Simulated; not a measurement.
# Barriers and T(E) in SiC/Cd, part 4 of 4

Is SiC/Cd a contact for electrons or for holes? The semiconductor is SiC zinc blende(111), undoped, with its far face capped by hydrogen, and the metal is Cd hcp(0001), in direct contact. After relaxation the nearest pair at the metal is Cd–Si at 3.07 Å, at a slant. The common net has a side of 3.097 Å, which strains the semiconductor by +0.0 % and the metal by +2.2 %, against typed lattice constants near PBE's. The first steps treat the bulk crystals alone.

PBE DFT, plane waves, PAW files (the session's first sound run).

So far. Step 4 (Relaxing the interfaces): The largest force component on a free atom ends at 0.0051 eV/Å. At one or more of this run's solves the program warned of density in the dipole ramp over its bound, where dipole, forces and levels can be off. Step 5 (The contact's transmission, atomic planes in the …): The semiconductor's channels close between -1.15 and +0.25 eV. In the worse lead the potential repeats within 9.7 meV, which the program lets pass.

## (6) The contact's transmission, atomic planes in the barrier 10, gap between the electrodes 15.16 Å

Level of this step: PBE DFT, plane waves, PAW files; ballistic transmission by layer matching between semi-infinite leads.

System of this step: SiC/Cd. The cell holds 37 atoms: 12 C, 12 Si, 12 Cd and 1 H. Cell: a = 3.097 Å, b = 3.097 Å, c = 77.027 Å, α = 90.0°, β = 90.0°, γ = 120.0°. Regions: left electrode, 14 atoms (7 C and 7 Si); barrier, 10 atoms (5 C and 5 Si); right electrode, 12 atoms (12 Cd). Vacuum lies along c.

More semiconductor under the metal, by copies of a relaxed pair of planes.

input.yaml

```yaml
crystal:
  lattice:
    - [3.097, 0.0, 0.0]
    - [-1.5485, 2.6820806755, 0.0]
    - [0.0, 0.0, 77.0273514849]
  atoms:
    - { symbol: C, position: [0.66666667, 0.33333333, 0.1051574518] }
    - { symbol: Si, position: [0.0, 0.0, 0.1133637489] }
    - { symbol: C, position: [0.0, 0.0, 0.1379856924] }
    - { symbol: Si, position: [0.33333333, 0.66666667, 0.1461919896] }
    - { symbol: C, position: [0.33333333, 0.66666667, 0.1708139331] }
    - { symbol: Si, position: [0.66666667, 0.33333333, 0.1790202302] }
    - { symbol: C, position: [0.66666667, 0.33333333, 0.2036421737] }
    - { symbol: Si, position: [0.0, 0.0, 0.2118484709] }
    - { symbol: C, position: [0.0, 0.0, 0.2364704144] }
    - { symbol: Si, position: [0.33333333, 0.66666667, 0.2446767115] }
    - { symbol: C, position: [0.33333333, 0.66666667, 0.269298655] }
    - { symbol: Si, position: [0.66666667, 0.33333333, 0.2775049522] }
    - { symbol: C, position: [0.66666667, 0.33333333, 0.3021218282] }
    - { symbol: Si, position: [0.0, 0.0, 0.3103236141] }
    - { symbol: C, position: [0.0, 0.0, 0.3349492851] }
    - { symbol: Si, position: [0.33333333, 0.66666667, 0.343137648] }
    - { symbol: C, position: [0.33333333, 0.66666667, 0.3677865098] }
    - { symbol: Si, position: [0.66666667, 0.33333333, 0.3759447827] }
    - { symbol: C, position: [0.66666667, 0.33333333, 0.4006615883] }
    - { symbol: Si, position: [0.0, 0.0, 0.4088198612] }
    - { symbol: C, position: [0.0, 0.0, 0.4335366669] }
    - { symbol: Si, position: [0.33333333, 0.66666667, 0.4416949398] }
    - { symbol: C, position: [0.33333333, 0.66666667, 0.4664117454] }
    - { symbol: Si, position: [0.66666667, 0.33333333, 0.4746940044] }
    - { symbol: Cd, position: [0.0, 0.0, 0.5070767585] }
    - { symbol: Cd, position: [0.66666667, 0.33333333, 0.5403658845] }
    - { symbol: Cd, position: [0.0, 0.0, 0.5736857671] }
    - { symbol: Cd, position: [0.66666667, 0.33333333, 0.6109565919] }
    - { symbol: Cd, position: [0.0, 0.0, 0.6482274166] }
    - { symbol: Cd, position: [0.66666667, 0.33333333, 0.6854982414] }
    - { symbol: Cd, position: [0.0, 0.0, 0.7227690661] }
    - { symbol: Cd, position: [0.66666667, 0.33333333, 0.7600398908] }
    - { symbol: Cd, position: [0.0, 0.0, 0.7973107156] }
    - { symbol: Cd, position: [0.66666667, 0.33333333, 0.8345815403] }
    - { symbol: Cd, position: [0.0, 0.0, 0.8718523651] }
    - { symbol: Cd, position: [0.66666667, 0.33333333, 0.9091231898] }
    - { symbol: H, position: [0.66666667, 0.33333333, 0.0908768102] }
kpoints:
  mp_grid: { grid: [12, 12, 1] }
scf:
  occupations: { method: fermi_dirac, width: 0.1 }
  max_iter: 150
hamiltonian:
  xc: pbe
efield:
  axis: 3
  dipole_correction: true
output:
  transmission:
    kmesh: [18, 18]
    e_range: [-2.5, 2.5]
    de: 0.05
    leads: [[5, 7], [30, 32]]
  dos: { projected: true, e_range: [-6, 5], de: 0.05 }
  write_potential: true
  write_density: true
  volumetric_format: npy
```

Command:

```bash
> dft run input.yaml --threads 4 --pin off --max-ram 16384MiB --backend cpu --events-out ev --progress --plain --runs-dir out
```

Numbers of over 12 decimals in the logs are rounded to 6 here.

The program printed:

```text
[...]
Crystal: 37 atoms, lattice volume = 639.820 Å³
Basis set: ecut = 420 eV, 12425 PW (Γ)
Bands: 206, of which v1, the nominal top of the filled ones, is band 169 counted from 1 (168 counted from 0)
Symmetry: 6 space group operations
[...]
k-points: 19 of 144 (time reversal used)
[...]
SCF iter   1: F=—  HF=-109714.377449 eV  |F-HF|=—  |Δ(HF+E_count)|=         —  Δρ=2.52e-3  dr2=2.82e0  ethr=1.77e-3  p=-0.065 e·Å  D=-1.83e-2 V/Å  ΔV_dip=1.41 eV  dr2_dipole=5.41e-1  V_vac-E_F(+/−)=3.46/2.15 eV  ⟨swp⟩=7.5  Hψ=16725  notcnv=0  defer=262
[...]
SCF iter  16: F=-109714.323034 eV  HF=-109714.323034 eV  |F-HF|=5.21e-8  |Δ(HF+E_count)|=   7.87e-9  Δρ=2.38e-6  dr2=6.91e-8  ethr=2.97e-11  p=-0.035 e·Å  D=-9.87e-3 V/Å  ΔV_dip=0.76 eV  dr2_dipole=8.62e-9  V_vac-E_F(+/−)=3.71/3.05 eV  ⟨swp⟩=15.7  Hψ=17817  notcnv=0
[...]
SCF 1 converged in 16 iterations: F = -109714.323034 eV  dr2 = 6.91e-8
[...]
transmission: 213 of 2109 steps passed
transmission: 423 of 2109 steps passed
[...]
transmission: 2109 of 2109 steps passed
[...]
SCF converged after 16 iterations
Free energy (F): -109714.323034 eV
[...]
Internal energy: -109714.170936 eV  (E = F + TS)
E sigma→0 (E₀):  -109714.246985 eV
Entropy (-TS):   -0.152097 eV (-4.111 meV/atom)
Fermi energy:    9.416143 eV
Dipole field:    D = -0.009798 V/Å  (p = -0.034646 e·Å, saw-weighted, corrected)
Work function:   Φ+ = 3.7073 eV (in doubt: plateau slope 7.7e-1 eV/Å)   Φ− = 3.0520 eV (in doubt: plateau slope 2.3e-2 eV/Å)
[...]
--- Band table (eV; the first three rows and the last of 19) ---
  k-point 0: bands = [... 165 lower, 8.1106, 8.1910, 8.1910, 8.3065, 8.3065, 8.8471, 9.8476, 10.8448, ... 33 higher]
  k-point 1: bands = [... 165 lower, 8.0035, 8.0469, 8.1400, 8.1610, 8.2347, 8.9997, 9.9925, 10.9787, ... 33 higher]
  k-point 2: bands = [... 165 lower, 7.8339, 7.9382, 7.9964, 8.0254, 8.5783, 9.4501, 10.4128, 11.3608, ... 33 higher]
  k-point 18: bands = [... 165 lower, 9.6679, 9.8155, 9.8256, 9.9856, 10.0029, 10.1109, 10.2562, 10.3916, ... 33 higher]
--- Transmission ---
  basis      : 73 plane waves across, 57 finite elements along
  points     : 37, standing for a mesh of 18 x 18
[...]
channels       : 0.000000e0 a spin
[...]
slowest decay  : 0.1181 /Å at (0.5000, 0.0000)
[...]
channels       : 7.191358e-1 a spin
[...]
slowest decay  : 0.0318 /Å at (0.2778, 0.1667)
  junction   : crystal 0 to crystal 1, 22.01 to 54.24 Å
    transmission   : 0.000000e0 a spin
[...]
```

Wall time 5.9 min (4 threads of Arm Neoverse V1, shared host); peak memory 4.2 GiB.

This step gave:

```
free energy                      : -109714.3230 eV
Fermi energy                     : 9.416 eV
potential step in the lower lead : 14.2 meV
```

One spin. Table of transmission, zone mean by energy, zero at the Fermi level:

| energy (eV) | transmission, zone mean |
| --- | --- |
| -2.400 | 0.426 |
| -2.200 | 0.301 |
| -2.000 | 0.235 |
| -1.800 | 0.143 |
| -1.600 | 0.0999 |
| -1.400 | 0.0756 |
| -1.200 | 0.00362 |
| -1.000 | 0 |
| -0.800 | 0 |
| -0.600 | 0 |
| -0.400 | 0 |
| -0.200 | 0 |
| 0.000 | 0 |
| 0.200 | 8.0e-4 |
| 0.400 | 0.00818 |
| 0.600 | 0.0227 |
| 0.800 | 0.0394 |
| 1.000 | 0.0612 |
| 1.200 | 0.111 |
| 1.400 | 0.183 |
| 1.600 | 0.218 |
| 1.800 | 0.268 |
| 2.000 | 0.338 |
| 2.200 | 0.374 |
| 2.400 | 0.398 |

One spin. Table of open channels, zone mean by energy, zero at the Fermi level:

| energy (eV) | lower lead | upper lead |
| --- | --- | --- |
| -2.400 | 1.32 | 0.744 |
| -2.200 | 1.05 | 0.744 |
| -2.000 | 0.75 | 0.790 |
| -1.800 | 0.583 | 0.781 |
| -1.600 | 0.398 | 0.799 |
| -1.400 | 0.213 | 0.762 |
| -1.200 | 0.0463 | 0.818 |
| -1.000 | 0 | 0.762 |
| -0.800 | 0 | 0.781 |
| -0.600 | 0 | 0.762 |
| -0.400 | 0 | 0.688 |
| -0.200 | 0 | 0.664 |
| 0.000 | 0 | 0.719 |
| 0.200 | 0.00926 | 0.904 |
| 0.400 | 0.0278 | 0.892 |
| 0.600 | 0.0648 | 0.855 |
| 0.800 | 0.120 | 1.11 |
| 1.000 | 0.176 | 1.06 |
| 1.200 | 0.213 | 1.13 |
| 1.400 | 0.306 | 1.17 |
| 1.600 | 0.343 | 1.13 |
| 1.800 | 0.398 | 1.30 |
| 2.000 | 0.528 | 1.23 |
| 2.200 | 0.602 | 1.29 |
| 2.400 | 0.639 | 1.35 |

Projected DOS an atom over height of the atomic layer and energy from the Fermi level. Layers: H C Si C Si C Si C Si C Si C Si C Si C Si C Si C Si C Si C Si Cd Cd Cd Cd Cd Cd Cd Cd Cd Cd Cd Cd; projections on atoms miss part of the total, and the computed bands can run out at the top of the range; a column is the mean of 3 neighbouring layers, the last of those left over.

Values in states/eV, 22 rows by 13 columns, each cell a mean:
```
0.238 0.235 0.314 0.255 0.312 0.255 0.321 0.263 0.127 0.029 0.027 0.024 0.019
0.275 0.304 0.359 0.315 0.374 0.307 0.350 0.304 0.132 0.030 0.037 0.039 0.022
0.240 0.294 0.362 0.303 0.352 0.298 0.337 0.275 0.144 0.038 0.035 0.030 0.042
0.181 0.184 0.237 0.203 0.241 0.215 0.249 0.216 0.142 0.041 0.040 0.042 0.054
0.158 0.142 0.155 0.130 0.150 0.136 0.159 0.162 0.141 0.057 0.052 0.054 0.050
0.069 0.118 0.137 0.124 0.148 0.123 0.139 0.131 0.135 0.080 0.085 0.092 0.089
0.030 0.081 0.083 0.074 0.083 0.076 0.094 0.101 0.163 0.110 0.110 0.107 0.112
0.015 0.053 0.068 0.057 0.069 0.060 0.067 0.067 0.152 0.140 0.135 0.132 0.149
0.004 0.020 0.035 0.031 0.036 0.032 0.031 0.054 0.212 0.173 0.165 0.161 0.187
0.000 0.002 0.004 0.005 0.007 0.006 0.009 0.056 0.254 0.193 0.179 0.171 0.161
0.000 0.000 0.000 0.000 0.000 0.001 0.005 0.048 0.174 0.098 0.095 0.098 0.092
0.003 0.003 0.001 0.002 0.001 0.003 0.007 0.048 0.151 0.126 0.140 0.152 0.142
0.090 0.090 0.059 0.108 0.059 0.090 0.051 0.083 0.155 0.169 0.178 0.177 0.208
0.190 0.312 0.232 0.357 0.208 0.339 0.203 0.256 0.200 0.209 0.235 0.226 0.240
0.258 0.511 0.345 0.497 0.339 0.503 0.332 0.438 0.281 0.253 0.221 0.222 0.254
0.338 0.634 0.420 0.606 0.431 0.596 0.433 0.548 0.238 0.231 0.256 0.270 0.281
0.325 0.630 0.454 0.611 0.461 0.599 0.467 0.570 0.246 0.255 0.280 0.275 0.278
0.360 0.642 0.487 0.590 0.449 0.589 0.469 0.585 0.284 0.234 0.211 0.230 0.267
0.290 0.592 0.468 0.579 0.498 0.593 0.473 0.581 0.223 0.209 0.211 0.202 0.270
0.356 0.509 0.380 0.476 0.379 0.483 0.394 0.501 0.231 0.239 0.273 0.269 0.255
0.298 0.366 0.342 0.404 0.342 0.409 0.335 0.447 0.263 0.218 0.194 0.180 0.209
0.398 0.311 0.309 0.356 0.320 0.370 0.311 0.410 0.205 0.171 0.173 0.174 0.186
```
Columns: height of the atomic layer (Å) from 7.94 to 70.0 (not evenly spaced); rows upwards: energy from the Fermi level (eV) from -6 to 5.

The semiconductor's channels close between -1.20 and +0.20 eV. In the worse lead the potential repeats within 14 meV, which the program lets pass. At one or more of this run's solves the program warned of density in the dipole ramp over its bound, where dipole, forces and levels can be off.

## (7) The first cell with another functional

This step: LDA DFT, plane waves, PAW files; ballistic transmission by layer matching between semi-infinite leads.

System of this step: SiC/Cd. The cell holds 33 atoms: 10 C, 10 Si, 12 Cd and 1 H. Its edges and angles: a = 3.097 Å, b = 3.097 Å, c = 71.963 Å, α = 90.0°, β = 90.0°, γ = 120.0°. Regions: left electrode, 14 atoms (7 C and 7 Si); barrier, 6 atoms (3 C and 3 Si); right electrode, 12 atoms (12 Cd). Vacuum lies along c.

The first cell is run again with another functional of like gap, which tests the alignment more than the gap.

input.yaml

```yaml
crystal:
  lattice:
    - [3.097, 0.0, 0.0]
    - [-1.5485, 2.6820806755, 0.0]
    - [0.0, 0.0, 71.9627910231]
  atoms:
    - { symbol: C, position: [0.66666667, 0.33333333, 0.1125581691] }
    - { symbol: Si, position: [0.0, 0.0, 0.1213420048] }
    - { symbol: C, position: [0.0, 0.0, 0.1476967788] }
    - { symbol: Si, position: [0.33333333, 0.66666667, 0.1564806146] }
    - { symbol: C, position: [0.33333333, 0.66666667, 0.1828353886] }
    - { symbol: Si, position: [0.66666667, 0.33333333, 0.1916192243] }
    - { symbol: C, position: [0.66666667, 0.33333333, 0.2179739984] }
    - { symbol: Si, position: [0.0, 0.0, 0.2267578341] }
    - { symbol: C, position: [0.0, 0.0, 0.2531126081] }
    - { symbol: Si, position: [0.33333333, 0.66666667, 0.2618964438] }
    - { symbol: C, position: [0.33333333, 0.66666667, 0.2882512179] }
    - { symbol: Si, position: [0.66666667, 0.33333333, 0.2970350536] }
    - { symbol: C, position: [0.66666667, 0.33333333, 0.3233844036] }
    - { symbol: Si, position: [0.0, 0.0, 0.3321634105] }
    - { symbol: C, position: [0.0, 0.0, 0.3585221744] }
    - { symbol: Si, position: [0.33333333, 0.66666667, 0.3672868137] }
    - { symbol: C, position: [0.33333333, 0.66666667, 0.3936704005] }
    - { symbol: Si, position: [0.66666667, 0.33333333, 0.4024028321] }
    - { symbol: C, position: [0.66666667, 0.33333333, 0.4288591445] }
    - { symbol: Si, position: [0.0, 0.0, 0.437724288] }
    - { symbol: Cd, position: [0.33333333, 0.66666667, 0.472386059] }
    - { symbol: Cd, position: [0.0, 0.0, 0.50801799] }
    - { symbol: Cd, position: [0.33333333, 0.66666667, 0.5436828423] }
    - { symbol: Cd, position: [0.0, 0.0, 0.5835766941] }
    - { symbol: Cd, position: [0.33333333, 0.66666667, 0.6234705459] }
    - { symbol: Cd, position: [0.0, 0.0, 0.6633643976] }
    - { symbol: Cd, position: [0.33333333, 0.66666667, 0.7032582494] }
    - { symbol: Cd, position: [0.0, 0.0, 0.7431521011] }
    - { symbol: Cd, position: [0.33333333, 0.66666667, 0.7830459529] }
    - { symbol: Cd, position: [0.0, 0.0, 0.8229398047] }
    - { symbol: Cd, position: [0.33333333, 0.66666667, 0.8628336564] }
    - { symbol: Cd, position: [0.0, 0.0, 0.9027275082] }
    - { symbol: H, position: [0.66666667, 0.33333333, 0.0972724918] }
kpoints:
  mp_grid: { grid: [12, 12, 1] }
scf:
  occupations: { method: fermi_dirac, width: 0.1 }
  max_iter: 150
hamiltonian:
  xc: lda
efield:
  axis: 3
  dipole_correction: true
output:
  transmission:
    kmesh: [18, 18]
    e_range: [-2.5, 2.5]
    de: 0.05
    leads: [[5, 7], [26, 28]]
  dos: { projected: true, e_range: [-6, 5], de: 0.05 }
  write_potential: true
  write_density: true
  volumetric_format: npy
```

The program printed:

```text
[...]
Crystal: 33 atoms, lattice volume = 597.752 Å³
Basis set: ecut = 420 eV, 11629 PW (Γ)
Bands: 194, of which v1, the nominal top of the filled ones, is band 161 counted from 1 (160 counted from 0)
Symmetry: 6 space group operations
[...]
k-points: 19 of 144 (time reversal used)
[...]
SCF iter   1: F=—  HF=-105950.009480 eV  |F-HF|=—  |Δ(HF+E_count)|=         —  Δρ=7.99e-3  dr2=3.82e0  ethr=1.77e-3  p=-0.066 e·Å  D=-2.01e-2 V/Å  ΔV_dip=1.45 eV  dr2_dipole=1.90e0  V_vac-E_F(+/−)=3.93/2.55 eV  ⟨swp⟩=7.5  Hψ=15693  notcnv=0  defer=187
[...]
SCF iter  15: F=-105949.865849 eV  HF=-105949.865849 eV  |F-HF|=1.72e-8  |Δ(HF+E_count)|=   2.71e-9  Δρ=1.07e-6  dr2=1.72e-8  ethr=3.12e-11  p=-0.042 e·Å  D=-1.28e-2 V/Å  ΔV_dip=0.92 eV  dr2_dipole=2.92e-9  V_vac-E_F(+/−)=4.12/3.26 eV  ⟨swp⟩=15.4  Hψ=14303  notcnv=0
[...]
SCF 1 converged in 15 iterations: F = -105949.865849 eV  dr2 = 1.72e-8
[...]
transmission: 202 of 1998 steps passed
transmission: 402 of 1998 steps passed
[...]
transmission: 1998 of 1998 steps passed
[...]
SCF converged after 15 iterations
Free energy (F): -105949.865849 eV
[...]
Internal energy: -105949.708257 eV  (E = F + TS)
E sigma→0 (E₀):  -105949.787053 eV
Entropy (-TS):   -0.157592 eV (-4.776 meV/atom)
Fermi energy:    8.990137 eV
Dipole field:    D = -0.012719 V/Å  (p = -0.042016 e·Å, saw-weighted, corrected)
Work function:   Φ+ = 4.1183 eV (in doubt: plateau slope 3.9e-1 eV/Å)   Φ− = 3.2571 eV
[...]
--- Band table (eV; the first three rows and the last of 19) ---
  k-point 0: bands = [... 157 lower, 7.6863, 7.8013, 7.8013, 7.9191, 7.9191, 8.4430, 9.4416, 10.4414, ... 29 higher]
  k-point 1: bands = [... 157 lower, 7.5746, 7.6007, 7.7443, 7.7615, 7.8499, 8.5959, 9.5863, 10.5742, ... 29 higher]
  k-point 2: bands = [... 157 lower, 7.4009, 7.5289, 7.6128, 7.6424, 8.1846, 9.0470, 10.0053, 10.9525, ... 29 higher]
  k-point 18: bands = [... 157 lower, 9.2212, 9.3521, 9.4663, 9.5401, 9.6419, 9.6451, 9.8931, 9.9110, ... 29 higher]
--- Transmission ---
  basis      : 73 plane waves across, 54 finite elements along
  points     : 37, standing for a mesh of 18 x 18
[...]
channels       : 0.000000e0 a spin
[...]
slowest decay  : 0.1222 /Å at (0.5000, 0.0000)
[...]
channels       : 7.932099e-1 a spin
[...]
slowest decay  : 0.0425 /Å at (0.2778, 0.1667)
  junction   : crystal 0 to crystal 1, 19.48 to 49.17 Å
    transmission   : 0.000000e0 a spin
[...]
```

Elapsed: 5 min, on 4 threads; peak memory 3.8 GiB; 20 min of CPU time.

Numbers from this step:

```yaml
free_energy: -105949.8658 eV
fermi_energy: 8.990 eV
channels_of_the_upper_lead: 0.7932
potential_step_in_the_lower_lead: 8.5 meV
potential_step_in_the_upper_lead: 9.4 meV
```

One spin. Transmission, zone mean against energy, zero at the Fermi level:

| energy (eV) | transmission, zone mean |
| --- | --- |
| -2.400 | 0.420 |
| -2.200 | 0.303 |
| -2.000 | 0.208 |
| -1.800 | 0.152 |
| -1.600 | 0.105 |
| -1.400 | 0.0718 |
| -1.200 | 0.0189 |
| -1.000 | 0 |
| -0.800 | 0 |
| -0.600 | 0 |
| -0.400 | 0 |
| -0.200 | 0 |
| 0.000 | 0 |
| 0.200 | 0 |
| 0.400 | 0.00826 |
| 0.600 | 0.0244 |
| 0.800 | 0.0417 |
| 1.000 | 0.0651 |
| 1.200 | 0.118 |
| 1.400 | 0.190 |
| 1.600 | 0.227 |
| 1.800 | 0.271 |
| 2.000 | 0.348 |
| 2.200 | 0.377 |
| 2.400 | 0.401 |

One spin. The open channels, zone mean by energy, zero at the Fermi level:

| energy (eV) | lower lead | upper lead |
| --- | --- | --- |
| -2.400 | 1.39 | 0.744 |
| -2.200 | 1.13 | 0.744 |
| -2.000 | 0.824 | 0.753 |
| -1.800 | 0.620 | 0.781 |
| -1.600 | 0.435 | 0.799 |
| -1.400 | 0.287 | 0.744 |
| -1.200 | 0.102 | 0.818 |
| -1.000 | 0 | 0.799 |
| -0.800 | 0 | 0.744 |
| -0.600 | 0 | 0.762 |
| -0.400 | 0 | 0.651 |
| -0.200 | 0 | 0.664 |
| 0.000 | 0 | 0.793 |
| 0.200 | 0 | 0.867 |
| 0.400 | 0.0278 | 0.978 |
| 0.600 | 0.0648 | 0.966 |
| 0.800 | 0.120 | 1.08 |
| 1.000 | 0.176 | 1.08 |
| 1.200 | 0.213 | 1.10 |
| 1.400 | 0.306 | 1.17 |
| 1.600 | 0.343 | 1.13 |
| 1.800 | 0.398 | 1.30 |
| 2.000 | 0.528 | 1.16 |
| 2.200 | 0.602 | 1.29 |
| 2.400 | 0.639 | 1.33 |

Projected DOS an atom over height of the atomic layer and energy from the Fermi level. Layers: H C Si C Si C Si C Si C Si C Si C Si C Si C Si C Si Cd Cd Cd Cd Cd Cd Cd Cd Cd Cd Cd Cd; projections on atoms miss part of the total, and the computed bands can run out at the top of the range; a column is the mean of 3 neighbouring layers, the last of those left over.

Ten even steps from '0' (0.000 states/eV) to '9' (0.636 states/eV), each cell a mean:
```
43444440000
44545450000
34545450000
33334340000
22222231000
01212121111
01111121111
00101011212
00000022222
00000023222
00000012111
00000011222
11121112223
35353532333
48585754333
59696963444
59797963444
59797973333
49787972333
57576762444
45565663332
65454652222
```
Columns: height of the atomic layer (Å) from 7.94 to 62.1 (not evenly spaced); rows upwards: energy from the Fermi level (eV) from -6 to 5.

The semiconductor's channels close between -1.15 and +0.25 eV. In the worse lead the potential repeats within 9.4 meV, which the program lets pass. At one or more of this run's solves the program warned of density in the dipole ramp over its bound, where dipole, forces and levels can be off.

## (8) A check of the settings

This step: PBE DFT, plane waves, PAW files; ballistic transmission by layer matching between semi-infinite leads; changed: kpoints.mp_grid.grid = [0, 12, 1].

The setting was drawn as a possible misstep, on purpose. Where the input is shown as a difference, that is against the step before, not the twin.

input.yaml: that of step 7 with these lines changed.

```diff
@@ -40,3 +40,3 @@
 kpoints:
-  mp_grid: { grid: [12, 12, 1] }
+  mp_grid: { grid: [0, 12, 1] }
 scf:
@@ -45,3 +45,3 @@
 hamiltonian:
-  xc: lda
+  xc: pbe
 efield:
```

The program printed:

```text
Error: invalid value for `kpoints.mp_grid.grid`: each dimension must be in 1..=255
```

Wall time 0.06 s (4 threads); peak memory 0.08 GiB.

The input was rejected at the start.

The program's message: “Error: invalid value for `kpoints.mp_grid.grid`: each dimension must be in 1..=255”

The change that led to it: kpoints.mp_grid.grid = [0, 12, 1].

## (9) What came out

```
valence edge of the semiconductor lead against the Fermi level, 6 planes     : -1.15 eV
conduction edge of the semiconductor lead against the Fermi level, 6 planes  : +0.25 eV
valence edge of the semiconductor lead against the Fermi level, 10 planes    : -1.20 eV
conduction edge of the semiconductor lead against the Fermi level, 10 planes : +0.20 eV
valence edge of the semiconductor lead against the Fermi level, LDA          : -1.15 eV
conduction edge of the semiconductor lead against the Fermi level, LDA       : +0.25 eV
```

What this shows: The metal's Fermi level lies in the gap of the semiconductor, 0.25 eV under the first conduction channel and 1.15 eV over the last valence one, as read in the lead, away from the contact; bands can bend on the way there. The edges are read from the typed mesh and energy grid, to 0.05 eV at best. Adding 4 atomic planes to the layer under the metal moves the conduction edge by -0.05 eV, about one grid step or less. LDA moves the edges to -1.15 and +0.25 eV, 1.40 eV apart on the grid against 1.40 eV. The semiconductor is undoped and only a few nanometres thick, with its far face capped by hydrogen. A semilocal functional narrows gaps, and the two barriers add up to the gap, so their sum is too small. No spin-orbit coupling, phonons, disorder or image charges enter; the interfaces are ordered, one cell wide and lattice-matched by strain. Semilocal gaps are too small, which can bring a band edge of the barrier nearer to the Fermi level than it is.

[Logs are printed without paths, hosts, clocks, repeated set-up lines and the standing remarks that a program may print on its own settings, such as how far it seeks lower states.]

[Hosts, paths, dates, database ids (printed as entryN), source tags and the programs' standing remarks are cut or masked in the printed files.]
